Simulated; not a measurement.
**A hypothetical structure for YSiBOs3**

It takes space group P-6m2 (No. 187, hexagonal). The conventional cell has a = 5.751 Å, b = 5.751 Å, c = 3.172 Å, α = 90.00°, β = 90.00°, γ = 120.00°. Nearest to Os lie 2 B at 2.23 Å and 2 Si at 2.36 Å and 6 Os at 2.72 to 3.17 Å and 4 Y at 3.29 Å. Nearest to Y lie 2 Y at 3.17 Å and 12 Os at 3.29 Å and 3 B at 3.32 Å and 3 Si at 3.32 Å. Nearest to Si lie 6 Os at 2.36 Å and 2 Si at 3.17 Å and 3 Y at 3.32 Å and 3 B at 3.32 Å. B has 6 Os at 2.23 Å and 2 B at 3.17 Å and 3 Y at 3.32 Å and 3 Si at 3.32 Å nearest. Farther neighbours are not listed.

```
method               : DFT, PBE, plane-wave PAW, files of the set soft_1, scalar-relativistic, no spin, cell and ions relaxed at zero pressure; PAW set soft_1
program              : unnamed code
settings             : cutoff 420 eV, 6×6×8 k-mesh, Fermi-Dirac occupations, smearing width 0.05 eV, PAW set soft 1
cost                 : 1 run, 30 s in all on 4 threads of Arm Neoverse V1, shared host (the runs of this entry)
notes                : Spin-orbit coupling is left out, which can matter for elements this heavy. The runs have no spin, and magnetism wasn’t tested.
space group, relaxed : P-6m2
conventional cell    : a = 5.751, b = 5.751, c = 3.172 Å; α = 90.0°, β = 90.0°, γ = 120.0°
volume per atom      : 15.14 Å³ (guess 15.35)
```

YSiBOs3 relaxes to P-6m2 with a = 5.751, b = 5.751 and c = 3.172 Å. The guessed volume was near the relaxed one.

[Logs are printed without paths, hosts, clocks, repeated set-up lines and the standing remarks that a program may print on its own settings, such as how far it seeks lower states.]

[Hosts, paths, dates, database ids (printed as entryN), source tags and the programs' standing remarks are cut or masked in the printed files.]
